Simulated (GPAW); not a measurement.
# W2NCl2 MXene monolayer: work function by functional and basis, part 2 of 2

Aim: the work function of both faces of W2NCl2 MXene monolayer, and its spread over functionals and bases.

GPAW 26.7.0; GPAW, PAW setups; layer in a repeated cell with vacuum, relaxation of atoms and in-plane cell (the session's first sound run).

So far, upper work function (eV): step 3 (plane waves, PBE) 3.92; step 4 (revPBE) 3.81; step 5 (LDA) 4.21; step 6 (GPAW, PAW setups) 4.41; step 7 (RPBE) 3.81.

**8. OptPBE vdW: xc = "optPBE-vdW"**

The same geometry under optPBE-vdW, to see how far the functional moves the levels against the vacuum (the van der Waals functionals take revPBE setups).

run.py

```python
import json
import numpy as np
from ase import Atoms
from gpaw import GPAW, PW

slab = Atoms(
    ['Cl', 'W', 'N', 'W', 'Cl'],
    positions=[
        [0.00000, 1.69170, 8.00000],
        [1.46506, 0.84586, 9.87600],
        [-0.00000, -0.00000, 11.31508],
        [0.00000, 1.69170, 12.75415],
        [1.46506, 0.84586, 14.63015]],
    cell=[[2.93013, 0.0, 0.0], [-1.46506, 2.53756, 0.0], [0.0, 0.0, 22.6302]],
    pbc=[True, True, False])

slab.calc = GPAW(mode=PW(500), xc='optPBE-vdW', kpts={'size': (12, 12, 1), 'gamma': True},
                 occupations={'name': 'fermi-dirac', 'width': 0.05}, nbands='160%',
                 convergence={'density': 1e-05}, maxiter=200,
                 poissonsolver={'dipolelayer': 'xy'},
                 symmetry={'tolerance': 1e-3}, txt='slab.txt')
result = {}
energy = slab.get_potential_energy()
fermi = slab.calc.get_fermi_level()
v = slab.calc.get_electrostatic_potential().mean((0, 1)) - fermi
n = slab.calc.get_pseudo_density().mean((0, 1))
L = slab.cell[2, 2]
z = np.arange(len(v)) * L / len(v)
low, high = slab.positions[:, 2].min(), slab.positions[:, 2].max()
below, above = np.interp([low - 5.8, high + 5.8], z, v)
slopes = [np.interp(x, z, np.gradient(v, z)) for x in (low - 5.8, high + 5.8)]
eps = np.array([[slab.calc.get_eigenvalues(k, s) for k in range(len(slab.calc.get_ibz_k_points()))]
                for s in range(slab.calc.get_number_of_spins())]) - fermi
top, bottom = eps[eps < 0].max(), eps[eps > 0].min()
dipole = slab.get_dipole_moment()[2]
print(f'energy {energy:.4f} eV, Fermi level {fermi:.4f} eV, dipole {dipole:.5f} e A')
print(f'potential 5.8 A off the faces, from the Fermi level: lower {below:.4f} eV, upper {above:.4f} eV')
print(f'slope of the potential there: lower {slopes[0]:.5f}, upper {slopes[1]:.5f} eV/A')
print(f'nearest levels on the mesh: {top:.4f} and {bottom:.4f} eV')
print('magnetic moment', round(slab.get_magnetic_moment(), 3))
result.update(energy=energy, fermi=fermi, dipole=dipole, below=below, above=above, slopes=slopes, edges=[top, bottom],
              z=z.tolist(), v=v.tolist(), n=n.tolist(), positions=slab.positions.tolist(),
              forces=slab.get_forces(apply_constraint=False).tolist(), moments=slab.get_magnetic_moments().tolist())
json.dump(result, open('result.json', 'w'))
```

The run is started by

```bash
$ OMP_NUM_THREADS=1 OPENBLAS_NUM_THREADS=1 python run.py
```

Wall time 32 s (1 thread of AMD EPYC 9B45 (Zen 5), shared host); peak memory 0.41 GiB.

This step gave:

```
dipole along the normal                    : -7.20e-4 e·Å
levels nearest the Fermi level on the mesh : -0.07475, 0.01895 eV from the Fermi level
upper work function                        : 4.184 eV
lower work function                        : 4.163 eV
```

The upper face's work function is 4.184 eV, against 3.923 eV in the first plane-wave PBE run at this geometry.

**9. Real-space grid: mode = "fd"**

A real-space grid is a second complete basis, so it checks the plane-wave result.

run.py, as its differences from that of step 8:

```diff
@@ -3,3 +3,3 @@
 from ase import Atoms
-from gpaw import GPAW, PW
+from gpaw import GPAW
 
@@ -16,3 +16,3 @@
 
-slab.calc = GPAW(mode=PW(500), xc='optPBE-vdW', kpts={'size': (12, 12, 1), 'gamma': True},
+slab.calc = GPAW(mode='fd', h=0.18, xc='PBE', kpts={'size': (12, 12, 1), 'gamma': True},
                  occupations={'name': 'fermi-dirac', 'width': 0.05}, nbands='160%',
```

Run time: 1.9 min. Hardware: 1 thread; peak memory 0.73 GiB.

Numbers from this step:

```yaml
dipole_along_the_normal: -7.94e-4 e·Å
levels_nearest_the_fermi_level_on_the_mesh: -0.07201, 0.006333 eV from the Fermi level
upper_work_function: 3.919 eV
lower_work_function: 3.899 eV
```

The upper face's work function is 3.919 eV, against 3.923 eV in the first plane-wave PBE run at this geometry.

**10. Atomic orbitals: mode = "lcao"**

Atom-centred orbitals end a few angstrom from the surface, which tests how much the density's tail matters.

run.py, as its differences from that of step 9:

```diff
@@ -16,4 +16,4 @@
 
-slab.calc = GPAW(mode='fd', h=0.18, xc='PBE', kpts={'size': (12, 12, 1), 'gamma': True},
-                 occupations={'name': 'fermi-dirac', 'width': 0.05}, nbands='160%',
+slab.calc = GPAW(mode='lcao', basis='dzp', h=0.18, xc='PBE', kpts={'size': (12, 12, 1), 'gamma': True},
+                 occupations={'name': 'fermi-dirac', 'width': 0.05}, nbands='120%',
                  convergence={'density': 1e-05}, maxiter=200,
```

Run time: 3.1 min. Hardware: 1 thread; peak memory 0.33 GiB.

This step gave:

```yaml
levels_nearest_the_fermi_level_on_the_mesh: -0.07296, 0.01980 eV from the Fermi level
upper_work_function: 3.929 eV
lower_work_function: 3.909 eV
```

The upper face's work function is 3.929 eV, against 3.923 eV in the first plane-wave PBE run at this geometry.

**11. The ladder**

Times are for 1 thread of AMD EPYC 9B45 (Zen 5), shared host. The series side by side:

| no. | run | upper work function (eV) | lower work function (eV) | time | memory (GiB) |
| --- | --- | --- | --- | --- | --- |
| 1 | pw | 3.923 | 3.903 | 24 s | 0.25 |
| 2 | revPBE | 3.807 | 3.787 | 24 s | 0.25 |
| 3 | LDA | 4.210 | 4.190 | 23 s | 0.25 |
| 4 | vdW DF2 | 4.409 | 4.389 | 1.8 min | 0.41 |
| 5 | RPBE | 3.811 | 3.790 | 24 s | 0.25 |
| 6 | optPBE vdW | 4.184 | 4.163 | 32 s | 0.41 |
| 7 | fd | 3.919 | 3.899 | 1.9 min | 0.73 |
| 8 | lcao | 3.929 | 3.909 | 3.1 min | 0.33 |

**12. Side by side**

Results and costs are gathered.

This step: comparison of work functions, dipole and cost (GPAW 26.7.0).

Ladder, by row:

| step | code | work function, upper (eV) | work function, lower (eV) | dipole (e Å) | wall time (s) | peak memory (GiB) | threads |
| --- | --- | --- | --- | --- | --- | --- | --- |
| pw | GPAW | 3.923 | 3.903 | -7.22e-4 | 24.4 | 0.25 | 1 |
| revPBE | GPAW | 3.807 | 3.787 | -7.21e-4 | 23.79 | 0.25 | 1 |
| LDA | GPAW | 4.21 | 4.19 | -7.22e-4 | 23.02 | 0.25 | 1 |
| vdW-DF2 | GPAW | 4.409 | 4.389 | -7.20e-4 | 105.8 | 0.41 | 1 |
| RPBE | GPAW | 3.811 | 3.79 | -7.21e-4 | 23.61 | 0.25 | 1 |
| optPBE-vdW | GPAW | 4.184 | 4.163 | -7.20e-4 | 31.52 | 0.41 | 1 |
| fd | GPAW | 3.919 | 3.899 | -7.94e-4 | 116.6 | 0.73 | 1 |
| lcao | GPAW | 3.929 | 3.909 | -7.94e-4 | 185.5 | 0.33 | 1 |

**13. What came out**

| Property | Result |
| --- | --- |
| work function, upper and lower face | 3.923 and 3.903 eV |
| dipole along the normal | -7.2e-4 e Å |

In words: With plane waves and PBE the work function is 3.92 eV on the upper face and 3.90 eV on the lower. Over the sound runs of the table the upper face's work function spans 3.807 (revPBE) to 4.409 eV (vdW-DF2). The starting lattice was a guess from atomic radii; the relaxation moved it by -4 %. The small printed dipole stands for a step of 18 meV from the lower to the upper face, and the probes find 21 meV; values this small are near the numerical noise of both. The cell holds an odd number of electrons, so without spin polarisation it must come out metallic and without a moment, whatever its true state. The layer's cell and atoms come from the relaxation; spin-orbit coupling and temperature are left out.

[Logs are printed without paths, hosts, clocks, repeated set-up lines and the standing remarks that a program may print on its own settings, such as how far it seeks lower states.]

[Hosts, paths, dates, database ids (printed as entryN), source tags and the programs' standing remarks are cut or masked in the printed files.]
